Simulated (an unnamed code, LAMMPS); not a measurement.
# Glassy 85GeO2-7MgO-7K2O (mol %) (79 atoms): cheaper and dearer calculations compared, part 3 of 4

One fixed geometry of glassy 85GeO2-7MgO-7K2O (mol %) (79 atoms) is solved on a ladder of settings. A setting counts as converged where the r.m.s. difference of forces stays under 1 % of the r.m.s. force.

unnamed code; Kohn-Sham DFT, PBE, PAW (set soft_2), plane waves.

The cell: 23 Ge, 2 Mg, 4 K and 50 O. The quench rate of 20 K/ps is many orders above laboratory rates. The starting topology of bonds comes from the classical model. Only the Γ point is sampled in the main run, in a cell whose shortest periodic width is 11 Å.

So far. Step 5 (Cutoff 200 eV): Forces differ from the reference by 322 meV/Å r.m.s., 25 % of their size, far over a tolerance of 1 %; the energy by +6738 meV/atom, the pressure by +0.36 GPa and the gap by -0.45 eV. The setting is coarser than the default on purpose. Step 6 (Support functions low): Forces differ from the reference by 5.1 meV/Å r.m.s., 0.40 % of their size, within a tolerance of 1 %; the energy by -7.6 meV/atom and the pressure by -0.083 GPa.

## Step 7: Accuracy high

The program's preset is set to high. The cutoff stays at 420 eV, so this doesn't test the plane-wave basis.

This step: Kohn-Sham DFT, PBE, PAW (set soft_2), plane waves (unnamed code).

File input.yaml:

```yaml
crystal:
  lattice:
    - [10.83984, 0.0, 0.0]
    - [0.0, 10.83984, 0.0]
    - [0.0, 0.0, 10.83984]
  atoms:
    [... the 79 atom lines of step 3 ...]
kpoints:
  mp_grid: { grid: [1, 1, 1] }
hamiltonian:
  xc: pbe
scf:
  occupations: { method: fermi_dirac, width: 0.05 }
output:
  forces: true
  stress: true
  populations: true
  dos:
    method: { smearing: { sigma: 0.1 } }
    de: 0.1
    projected: { site_lists: { Ge: [Ge], K: [K], Mg: [Mg], O: [O] } }
  eigenvalues: true
accuracy: high
```

Run with:

```bash
$ dft run input.yaml --threads 4 --pin off --max-ram 8192MiB --backend cpu --events-out ev --progress --plain --runs-dir out
```

Numbers of over 12 decimals in the logs are rounded to 6 here.

The log of the run:

```text
[...]
Crystal: 79 atoms, lattice volume = 1273.704 Å³
Basis set: ecut = 420 eV, 24885 PW (Γ), exchange–correlation on 180×180×180 points (8 copies of the dense FFT grid, shifted against one another)
Bands: 418, of which v1, the nominal top of the filled ones, is band 339 counted from 1 (338 counted from 0)
Symmetry: 1 space group operations
[...]
k-points: 1
[...]
SCF iter   1: F=—  HF=-137150.173613 eV  |F-HF|=—  |Δ(HF+E_count)|=         —  Δρ=2.97e-3  dr2=1.75e-1  ethr=1.77e-3  ⟨swp⟩=6.0  Hψ=1771  notcnv=0  defer=35
[...]
SCF iter  11: F=—  HF=-137150.142409 eV  |F-HF|=—  |Δ(HF+E_count)|=   7.51e-9  Δρ=5.39e-7  dr2=3.50e-9  ethr=2.90e-12  ⟨swp⟩=2.0  Hψ=671  notcnv=0
SCF iter  12: F=-137150.142409 eV  HF=-137150.142409 eV  |F-HF|=1.16e-10  |Δ(HF+E_count)|=  4.66e-10  Δρ=1.88e-7  dr2=4.74e-10  ethr=1.00e-12  ⟨swp⟩=5.0  Hψ=1629  notcnv=0
SCF 1 converged in 12 iterations: F = -137150.142409 eV  dr2 = 4.74e-10
[...]
SCF converged after 12 iterations
Free energy (F): -137150.142409 eV
[...]
Internal energy: -137150.142398 eV  (E = F + TS)
E sigma→0 (E₀):  -137150.142403 eV
Entropy (-TS):   -0.000011 eV (-0.000 meV/atom)
Fermi energy:    4.630320 eV
[...]
Σ components = -137150.142409   (vs F -137150.142409, Δ=0.00e0)
--- Forces (eV/Å), atoms counted from 1 ---
  atom   1  Ge     0.00376539     1.85596260    -0.26920902
  atom   2  Ge    -1.95883402     1.31957349     0.07523708
  atom   3  Ge     0.56773250     0.22962019    -1.15127148
  atom   4  Ge     0.76135098    -0.13439322     0.77286933
[...]
atom  79  O      1.07698975     1.30390704    -1.97873272
  max |Σ_I F_I| component: 1.11e-5 eV/Å
--- Stress (GPa, compression-positive) ---
        5.120892       0.864940      -0.403293
        0.864940       7.562151      -0.771810
       -0.403293      -0.771809       5.810841
  P = ⅓ Tr σ = 6.1646 GPa (61.646 kbar)
--- Band table (eV) ---
[...]
--- Löwdin populations: 79 sites ---
  site symbol       q [e]
     0     Ge     12.3505
     1     Ge     12.4017
     2     Ge     12.3412
[...]
78      O      6.7557
  spilling = 0.005286 (of n_electrons = 678.000000)
```

Run time: 32 s. Hardware: 4 threads of Arm Neoverse V1, shared host; peak memory 2 GiB.

Forces differ from the reference by 0.018 meV/Å r.m.s., 0.0014 % of their size, well within a tolerance of 1 %.

## Step 8: K-mesh 2×2×2

Large cells are often run on few k-points; this run checks whether the reference had enough.

input.yaml, the sections that differ from step 7:

```yaml
kpoints:
  mp_grid: { grid: [2, 2, 2] }
output:
  forces: true
  stress: true
  populations: intrinsic
  dos:
    method: { smearing: { sigma: 0.1 } }
    de: 0.1
    projected: { site_lists: { Ge: [Ge], K: [K], Mg: [Mg], O: [O] } }
  eigenvalues: true
# crystal, hamiltonian, scf: as in step 7
# accuracy: removed
```

The log of the run:

```text
[...]
Crystal: 79 atoms, lattice volume = 1273.704 Å³
Basis set: ecut = 420 eV, 24885 PW (Γ), exchange–correlation on 150×150×150 points (8 copies of the dense FFT grid, shifted against one another)
Bands: 418, of which v1, the nominal top of the filled ones, is band 339 counted from 1 (338 counted from 0)
Symmetry: 1 space group operations
[...]
k-points: 8
[...]
SCF iter   1: F=—  HF=-137150.385725 eV  |F-HF|=—  |Δ(HF+E_count)|=         —  Δρ=2.88e-3  dr2=1.68e-1  ethr=1.77e-3  ⟨swp⟩=6.0  Hψ=14162  notcnv=0  defer=247
[...]
SCF iter   8: F=—  HF=-137150.355932 eV  |F-HF|=—  |Δ(HF+E_count)|=   1.42e-6  Δρ=6.89e-6  dr2=5.74e-7  ethr=7.47e-10  ⟨swp⟩=2.0  Hψ=5449  notcnv=0  defer=577
SCF iter   9: F=-137150.355932 eV  HF=-137150.355932 eV  |F-HF|=1.92e-8  |Δ(HF+E_count)|=   1.88e-7  Δρ=2.58e-6  dr2=8.53e-8  ethr=1.47e-11  ⟨swp⟩=13.2  Hψ=17881  notcnv=0
SCF 1 converged in 9 iterations: F = -137150.355932 eV  dr2 = 8.53e-8
[...]
SCF converged after 9 iterations
Free energy (F): -137150.355932 eV
[...]
Internal energy: -137150.355929 eV  (E = F + TS)
E sigma→0 (E₀):  -137150.355930 eV
Entropy (-TS):   -0.000004 eV (-0.000 meV/atom)
Fermi energy:    4.681412 eV
[...]
Σ components = -137150.355932   (vs F -137150.355932, Δ=0.00e0)
--- Forces (eV/Å), atoms counted from 1 ---
  atom   1  Ge     0.00832666     1.85268544    -0.26348028
  atom   2  Ge    -1.94554879     1.30110233     0.07804450
  atom   3  Ge     0.57154834     0.21698689    -1.15000069
  atom   4  Ge     0.75576559    -0.14986708     0.76690402
[...]
atom  79  O      1.07639466     1.30507256    -1.96099586
  max |Σ_I F_I| component: 4.98e-5 eV/Å
--- Stress (GPa, compression-positive) ---
        5.141741       0.854945      -0.411069
        0.854945       7.571857      -0.770183
       -0.411069      -0.770182       5.830145
  P = ⅓ Tr σ = 6.1812 GPa (61.812 kbar)
--- Band table (eV; the first three rows and the last of 8) ---
[...]
--- intrinsic populations: 79 sites ---
  site symbol       q [e]
     0     Ge     12.3709
     1     Ge     12.4200
     2     Ge     12.3597
[...]
78      O      6.8142
  spilling = 0.000000 (of n_electrons = 678.000000)
```

It took 3.9 min on 4 threads; peak memory 6 GiB.

The program notes that it cut back its work space to fit the memory limit.

Forces differ from the reference by 10 meV/Å r.m.s., 0.80 % of their size, within a tolerance of 1 %; the energy by -2.7 meV/atom and the gap by -0.0065 eV. It took 3.9 min and 9 cycles; the reference's time can't be set against it, since the two runs asked for unlike analyses.

## Step 9: RPW86 exchange with PBE correlation+rVV10

The model changes to rPW86 exchange with PBE correlation+rVV10: the semilocal functional is swapped along with the treatment of dispersion, so the differences belong to both.

This step: Kohn-Sham DFT, rPW86 exchange with PBE correlation+rVV10, PAW (set soft_2), plane waves (unnamed code).

input.yaml: that of step 8 with these lines changed.

```diff
@@ -8,5 +8,6 @@
 kpoints:
-  mp_grid: { grid: [2, 2, 2] }
+  mp_grid: { grid: [1, 1, 1] }
 hamiltonian:
-  xc: pbe
+  xc: { exchange: rpw86, correlation: pbe }
+  dispersion: rvv10
 scf:
```

The log of the run:

```text
[...]
Crystal: 79 atoms, lattice volume = 1273.704 Å³
Basis set: ecut = 420 eV, 24885 PW (Γ), exchange–correlation on 180×180×180 points (8 copies of the dense FFT grid, shifted against one another)
Bands: 418, of which v1, the nominal top of the filled ones, is band 339 counted from 1 (338 counted from 0)
Symmetry: 1 space group operations
[...]
k-points: 1
[... 5 lines on functional and potentials left out ...]
rVV10 density: all electrons in the spheres
[...]
SCF iter   1: F=—  HF=-138130.537171 eV  |F-HF|=—  |Δ(HF+E_count)|=         —  Δρ=9.10e-3  dr2=6.82e-1  ethr=1.77e-3  ⟨swp⟩=6.0  Hψ=1773  notcnv=0  defer=26
[...]
SCF iter  10: F=—  HF=-138130.241755 eV  |F-HF|=—  |Δ(HF+E_count)|=   1.47e-6  Δρ=3.12e-6  dr2=1.42e-7  ethr=1.47e-11  ⟨swp⟩=12.0  Hψ=2300  notcnv=0
SCF iter  11: F=-138130.241755 eV  HF=-138130.241755 eV  |F-HF|=9.78e-9  |Δ(HF+E_count)|=   2.04e-7  Δρ=2.10e-6  dr2=5.46e-8  ethr=1.47e-11  ⟨swp⟩=5.0  Hψ=1447  notcnv=0
SCF 1 converged in 11 iterations: F = -138130.241755 eV  dr2 = 5.46e-8
[...]
SCF converged after 11 iterations
Free energy (F): -138130.241755 eV
[...]
Internal energy: -138130.241718 eV  (E = F + TS)
E sigma→0 (E₀):  -138130.241736 eV
Entropy (-TS):   -0.000037 eV (-0.000 meV/atom)
Fermi energy:    4.442361 eV
[...]
Σ components = -138130.241755   (vs F -138130.241755, Δ=0.00e0)
--- Forces (eV/Å), atoms counted from 1 ---
  atom   1  Ge    -0.02127530     1.76190761    -0.20499638
  atom   2  Ge    -1.86018722     1.26101305     0.03945517
  atom   3  Ge     0.56616962     0.13524102    -1.15145492
  atom   4  Ge     0.76118766    -0.05755375     0.71590901
[...]
atom  79  O      1.17947395     1.48587555    -1.93903827
  max |Σ_I F_I| component: 4.66e-5 eV/Å
--- Stress (GPa, compression-positive) ---
        6.118884       0.710356      -0.429811
        0.710356       8.527493      -0.763740
       -0.429812      -0.763739       6.737260
  P = ⅓ Tr σ = 7.1279 GPa (71.279 kbar)
--- Band table (eV) ---
[...]
--- intrinsic populations: 79 sites ---
  site symbol       q [e]
     0     Ge     12.3761
     1     Ge     12.4256
     2     Ge     12.3671
[...]
78      O      6.8106
  spilling = -0.000000 (of n_electrons = 678.000000)
```

Elapsed: 45 s, on 4 threads; peak memory 2.3 GiB.

Keys that differ from the reference: hamiltonian.dispersion = "rvv10", hamiltonian.xc removed, hamiltonian.xc.correlation = "pbe" and hamiltonian.xc.exchange = "rpw86".

Forces differ from the reference by 114 meV/Å r.m.s., 9.0 % of their size; the pressure by +0.96 GPa and the gap by -0.13 eV. It took 45 s and 11 cycles; the reference's time can't be set against it, since the two runs asked for unlike analyses.

## Step 10: Spin polarised

Spin is switched on, but no starting moments are typed.

This step: Kohn-Sham DFT, PBE, PAW (set soft_2), plane waves (unnamed code).

input.yaml, the sections that differ from step 9:

```yaml
hamiltonian:
  xc: pbe
output:
  forces: true
  stress: true
  populations: true
  dos:
    method: { smearing: { sigma: 0.15 } }
    de: 0.1
    projected: { site_lists: { Ge: [Ge], K: [K], Mg: [Mg], O: [O] } }
  eigenvalues: true
magnetization:
  spin_polarized: true
# crystal, kpoints, scf: as in step 9
```

The log of the run:

```text
[...]
Crystal: 79 atoms, lattice volume = 1273.704 Å³
Basis set: ecut = 420 eV, 24885 PW (Γ), exchange–correlation on 150×150×150 points (8 copies of the dense FFT grid, shifted against one another)
Bands: 418, of which v1, the nominal top of the filled ones, is band 339 counted from 1 (338 counted from 0)
Symmetry: 1 space group operations
[...]
k-points: 1
[...]
SCF iter   1: F=—  HF=-137178.021860 eV  |F-HF|=—  |Δ(HF+E_count)|=         —  Δρ=4.40e-2 (↑4.40e-2 ↓4.40e-2)  dr2=8.75e1  dr2_m=0.00e0  M=0.000 μB ∫|m|=0.000 μB  β_m=0.30  ethr=3.10e-3  ⟨swp⟩=6.0  Hψ=1602  notcnv=0  defer=54
[...]
SCF iter   3: F=—  HF=-137150.637246 eV  |F-HF|=—  |Δ(HF+E_count)|=    8.49e0  Δρ=8.36e-3 (↑8.36e-3 ↓8.36e-3)  dr2=3.27e0  dr2_m=0.00e0  M=0.000 μB ∫|m|=0.000 μB  β_m=0.60  ethr=3.10e-3  ⟨swp⟩=3.0  Hψ=1182  notcnv=0  defer=71
[...]
SCF iter  14: F=—  HF=-137150.142409 eV  |F-HF|=—  |Δ(HF+E_count)|=   1.59e-7  Δρ=1.66e-6 (↑1.66e-6 ↓1.66e-6)  dr2=1.43e-7  dr2_m=0.00e0  M=0.000 μB ∫|m|=0.000 μB  β_m=0.70  ethr=7.08e-11  ⟨swp⟩=2.0  Hψ=671  notcnv=0  defer=68
SCF iter  15: F=-137150.142409 eV  HF=-137150.142409 eV  |F-HF|=7.51e-9  |Δ(HF+E_count)|=   2.16e-8  Δρ=4.82e-7 (↑4.82e-7 ↓4.82e-7)  dr2=1.25e-8  dr2_m=0.00e0  M=0.000 μB ∫|m|=0.000 μB  ethr=1.47e-11  ⟨swp⟩=12.0  Hψ=2074  notcnv=0
SCF 1 converged in 15 iterations: F = -137150.142409 eV  dr2 = 1.25e-8
[...]
SCF converged after 15 iterations
Magnetization: 0.0000 μB (339.0000 up, 339.0000 down)
Absolute magnetization: 0.0000 μB (∫|ρ↑−ρ↓|)
[...]
Per-site moments (μB) at R_I (Å): [(0.0, 0.703549), (0.0, 0.698692), (0.0, 0.693488), (0.0, 0.703643), (0.0, 0.702670), (0.0, 0.713144), (0.0, 0.681585), (0.0, 0.684195), [...]
Free energy (F): -137150.142409 eV
[...]
Internal energy: -137150.142398 eV  (E = F + TS)
E sigma→0 (E₀):  -137150.142404 eV
Entropy (-TS):   -0.000011 eV (-0.000 meV/atom)
Fermi energy:    4.630323 eV
[...]
Σ components = -137150.142409   (vs F -137150.142409, Δ=0.00e0)
--- Forces (eV/Å), atoms counted from 1 ---
  atom   1  Ge     0.00377302     1.85596108    -0.26920923
  atom   2  Ge    -1.95883341     1.31958196     0.07523426
  atom   3  Ge     0.56772911     0.22963237    -1.15127241
  atom   4  Ge     0.76134822    -0.13439691     0.77288364
[...]
atom  79  O      1.07698737     1.30390516    -1.97873347
  max |Σ_I F_I| component: 4.40e-5 eV/Å
--- Stress (GPa, compression-positive) ---
        5.120868       0.864938      -0.403296
        0.864938       7.562116      -0.771805
       -0.403295      -0.771804       5.810827
  P = ⅓ Tr σ = 6.1646 GPa (61.646 kbar)
--- Band table (eV) ---
[...]
--- Löwdin populations: 79 sites ---
  site symbol       q [e]    m [muB]
     0     Ge     12.3505     0.0000
     1     Ge     12.4017     0.0000
     2     Ge     12.3412     0.0000
[...]
78      O      6.7557     0.0000
  spilling = 0.005286 (of n_electrons = 678.000000)
```

Elapsed: 49 s, on 4 threads; peak memory 2.7 GiB; 3 min of CPU time.

Forces differ from the reference by 0.02 meV/Å r.m.s., 0.0015 % of their size. It took 49 s and 15 cycles; the reference's time can't be set against it, since the two runs asked for unlike analyses. The run ended on the unpolarised solution; from a start without moments that doesn't show that none is preferred.

Numbers from this run:

```yaml
free_energy: -137150.1424 eV
free_energy_per_atom: -1736.0778 eV/atom
scf_cycles: 15
pressure: 6.165 GPa
r_m_s_force_component: 1.269 eV/Å
longest_force: 5.988 eV/Å
fermi_energy: 4.63 eV
spacing_of_highest_filled_and_lowest_empty_level: 1.244 eV
spilling_of_the_projection: 0.005286
```

Length of the force by element and coordination:

| element | coordination | atoms | mean length of the force (eV/Å) | spread | least | most |
| --- | --- | --- | --- | --- | --- | --- |
| Ge | all | 23 | 2.48 | 1.07 | 0.687 | 5.99 |
| Ge | 4 | 21 | 2.50 | 1.08 | 0.687 | 5.99 |
| Ge | 5 | 2 | 2.25 | 1.03 | 1.22 | 3.29 |
| K | all | 4 | 0.340 | 0.136 | 0.127 | 0.499 |
| Mg | all | 2 | 1.16 | 0.272 | 0.888 | 1.43 |
| Mg | 3 | 1 | 0.888 | 0 | 0.888 | 0.888 |
| Mg | 4 | 1 | 1.43 | 0 | 1.43 | 1.43 |
| O | all | 50 | 1.90 | 0.781 | 0.643 | 4.41 |
| O | 2 | 34 | 1.85 | 0.819 | 0.643 | 4.41 |
| O | 3 | 15 | 1.98 | 0.702 | 0.962 | 3.45 |
| O | 4 | 1 | 2.32 | 0 | 2.32 | 2.32 |

Löwdin charges by element and coordination (they lack the spilled electrons, 0.045 e an atom on average):

| element | coordination | atoms | mean charge (e) | spread | least | most |
| --- | --- | --- | --- | --- | --- | --- |
| Ge | all | 23 | 1.61 | 0.0399 | 1.51 | 1.67 |
| Ge | 4 | 21 | 1.61 | 0.0402 | 1.51 | 1.67 |
| Ge | 5 | 2 | 1.58 | 0.0073 | 1.57 | 1.58 |
| K | all | 4 | 0.871 | 0.0105 | 0.854 | 0.883 |
| Mg | all | 2 | 1.64 | 0.0062 | 1.63 | 1.64 |
| Mg | 3 | 1 | 1.64 | 0 | 1.64 | 1.64 |
| Mg | 4 | 1 | 1.63 | 0 | 1.63 | 1.63 |
| O | all | 50 | -0.804 | 0.0745 | -1.03 | -0.739 |
| O | 2 | 34 | -0.779 | 0.0396 | -0.980 | -0.739 |
| O | 3 | 15 | -0.861 | 0.101 | -1.03 | -0.758 |
| O | 4 | 1 | -0.798 | 0 | -0.798 | -0.798 |

States in the cell by windows of 1 eV, zero at the Fermi level; the larger projections on atomic orbitals stand beside the total:

| from (eV) | to (eV) | total up | total down | O p | Ge p | Ge s | O s | K p |
| --- | --- | --- | --- | --- | --- | --- | --- | --- |
| -18 | -17 | 11.0 | 11.0 | 0.2 | 3.3 | 0.5 | 17.0 | 0.0 |
| -17 | -16 | 4.0 | 4.0 | 0.1 | 1.0 | 0.1 | 6.5 | 0.0 |
| -16 | -14 | 0.0 | 0.0 | 0.0 | 0.0 | 0.0 | 0.0 | 0.0 |
| -14 | -13 | 12.0 | 12.0 | 0.1 | 0.1 | 0.0 | 0.1 | 23.6 |
| -13 | -12 | 0.0 | 0.0 | 0.0 | 0.0 | 0.0 | 0.0 | 0.1 |
| -12 | -11 | 2.8 | 2.8 | 3.2 | 0.2 | 1.9 | 0.3 | 0.0 |
| -11 | -10 | 4.4 | 4.4 | 5.2 | 0.5 | 2.6 | 0.6 | 0.0 |
| -10 | -9 | 5.2 | 5.2 | 6.2 | 0.8 | 2.5 | 0.7 | 0.0 |
| -9 | -8 | 6.5 | 6.5 | 8.2 | 1.5 | 2.2 | 0.8 | 0.0 |
| -8 | -7 | 6.6 | 6.6 | 9.4 | 2.5 | 0.8 | 0.3 | 0.0 |
| -7 | -6 | 13.8 | 13.8 | 20.4 | 6.2 | 0.3 | 0.3 | 0.0 |
| -6 | -5 | 9.2 | 9.2 | 14.4 | 2.7 | 0.3 | 0.7 | 0.0 |
| -5 | -4 | 20.5 | 20.5 | 34.5 | 3.6 | 0.4 | 1.6 | 0.0 |
| -4 | -3 | 27.6 | 27.6 | 50.5 | 2.2 | 0.2 | 1.0 | 0.0 |
| -3 | -2 | 32.6 | 32.6 | 62.3 | 1.2 | 0.1 | 0.5 | 0.0 |
| -2 | -1 | 17.4 | 17.4 | 33.5 | 0.5 | 0.1 | 0.2 | 0.0 |
| -1 | 0 | 3.3 | 3.3 | 6.4 | 0.1 | 0.0 | 0.1 | 0.0 |
| 0 | 1 | 1.0 | 1.0 | 0.2 | 0.2 | 0.8 | 0.5 | 0.0 |
| 1 | 2 | 1.1 | 1.1 | 0.4 | 0.4 | 0.8 | 0.4 | 0.0 |
| 2 | 3 | 3.2 | 3.2 | 1.2 | 1.1 | 2.4 | 1.1 | 0.0 |
| 3 | 4 | 6.4 | 6.4 | 2.2 | 2.2 | 4.1 | 1.8 | 0.0 |
| 4 | 5 | 7.2 | 7.2 | 2.4 | 3.5 | 3.4 | 1.7 | 0.0 |

Between -26 and -18 eV lie 276 more states.

The stored curve holds about 630 of the 678 electrons; the rest, give or take the few that broadening carries across the Fermi level, lie in deeper levels below its range.

The levels nearest the highest filled one (over half full), pooled over k-points and spins:

| level less the highest filled one (eV) | occupation |
| --- | --- |
| -0.308 | 1 |
| -0.308 | 1 |
| -0.215 | 1 |
| -0.215 | 1 |
| 0 | 1 |
| 0 | 1 |
| 1.24 | 0 |
| 1.24 | 0 |
| 2.56 | 0 |
| 2.56 | 0 |
| 2.70 | 0 |
| 2.70 | 0 |

## Step 11: Functional revPBE

This functional strengthens the gradient correction of exchange, which tends to weaken binding against PBE.

This step: Kohn-Sham DFT, revPBE, PAW (set soft_2), plane waves (unnamed code).

input.yaml, the sections that differ from step 10:

```yaml
hamiltonian:
  xc: revpbe
output:
  forces: true
  stress: true
  populations: true
  dos:
    method: { smearing: { sigma: 0.1 } }
    de: 0.1
    projected: { site_lists: { Ge: [Ge], K: [K], Mg: [Mg], O: [O] } }
  eigenvalues: true
# crystal, kpoints, scf: as in step 10
# magnetization: removed
```

The log of the run:

```text
[...]
Crystal: 79 atoms, lattice volume = 1273.704 Å³
Basis set: ecut = 420 eV, 24885 PW (Γ), exchange–correlation on 150×150×150 points (8 copies of the dense FFT grid, shifted against one another)
Bands: 418, of which v1, the nominal top of the filled ones, is band 339 counted from 1 (338 counted from 0)
Symmetry: 1 space group operations
[...]
k-points: 1
[...]
SCF iter   1: F=—  HF=-137324.627415 eV  |F-HF|=—  |Δ(HF+E_count)|=         —  Δρ=4.50e-3  dr2=3.15e-1  ethr=1.77e-3  ⟨swp⟩=6.0  Hψ=1771  notcnv=0  defer=36
[...]
SCF iter   9: F=—  HF=-137324.573609 eV  |F-HF|=—  |Δ(HF+E_count)|=   7.99e-7  Δρ=3.15e-6  dr2=1.22e-7  ethr=1.52e-10  ⟨swp⟩=2.0  Hψ=675  notcnv=0  defer=74
SCF iter  10: F=-137324.573609 eV  HF=-137324.573609 eV  |F-HF|=2.45e-8  |Δ(HF+E_count)|=   1.48e-7  Δρ=1.19e-6  dr2=1.88e-8  ethr=1.47e-11  ⟨swp⟩=14.0  Hψ=2144  notcnv=0
SCF 1 converged in 10 iterations: F = -137324.573609 eV  dr2 = 1.88e-8
[...]
SCF converged after 10 iterations
Free energy (F): -137324.573609 eV
[...]
Internal energy: -137324.573603 eV  (E = F + TS)
E sigma→0 (E₀):  -137324.573606 eV
Entropy (-TS):   -0.000006 eV (-0.000 meV/atom)
Fermi energy:    4.815069 eV
[...]
Σ components = -137324.573609   (vs F -137324.573609, Δ=0.00e0)
--- Forces (eV/Å), atoms counted from 1 ---
  atom   1  Ge     0.00303026     1.85214668    -0.26568326
  atom   2  Ge    -1.95600515     1.36385504     0.06807464
  atom   3  Ge     0.56595165     0.22250834    -1.17408252
  atom   4  Ge     0.76164091    -0.12958524     0.77785125
[...]
atom  79  O      1.16246623     1.40552417    -2.01004655
  max |Σ_I F_I| component: 6.00e-5 eV/Å
--- Stress (GPa, compression-positive) ---
        7.264217       0.793771      -0.450734
        0.793771       9.744301      -0.768952
       -0.450733      -0.768951       7.953825
  P = ⅓ Tr σ = 8.3208 GPa (83.208 kbar)
--- Band table (eV) ---
[...]
--- Löwdin populations: 79 sites ---
  site symbol       q [e]
     0     Ge     12.3342
     1     Ge     12.3856
     2     Ge     12.3247
[...]
78      O      6.7638
  spilling = 0.005268 (of n_electrons = 678.000000)
```

It took 29 s on 4 threads; peak memory 1.8 GiB; 1.8 min of CPU time.

Forces differ from the reference by 51 meV/Å r.m.s., 4.0 % of their size; the pressure by +2.2 GPa and the gap by +0.069 eV.

(Continued in part 4 of 4.)

[Logs are printed without paths, hosts, clocks, repeated set-up lines and the standing remarks that a program may print on its own settings, such as how far it seeks lower states.]

[Hosts, paths, dates, database ids (printed as entryN), source tags and the programs' standing remarks are cut or masked in the printed files.]
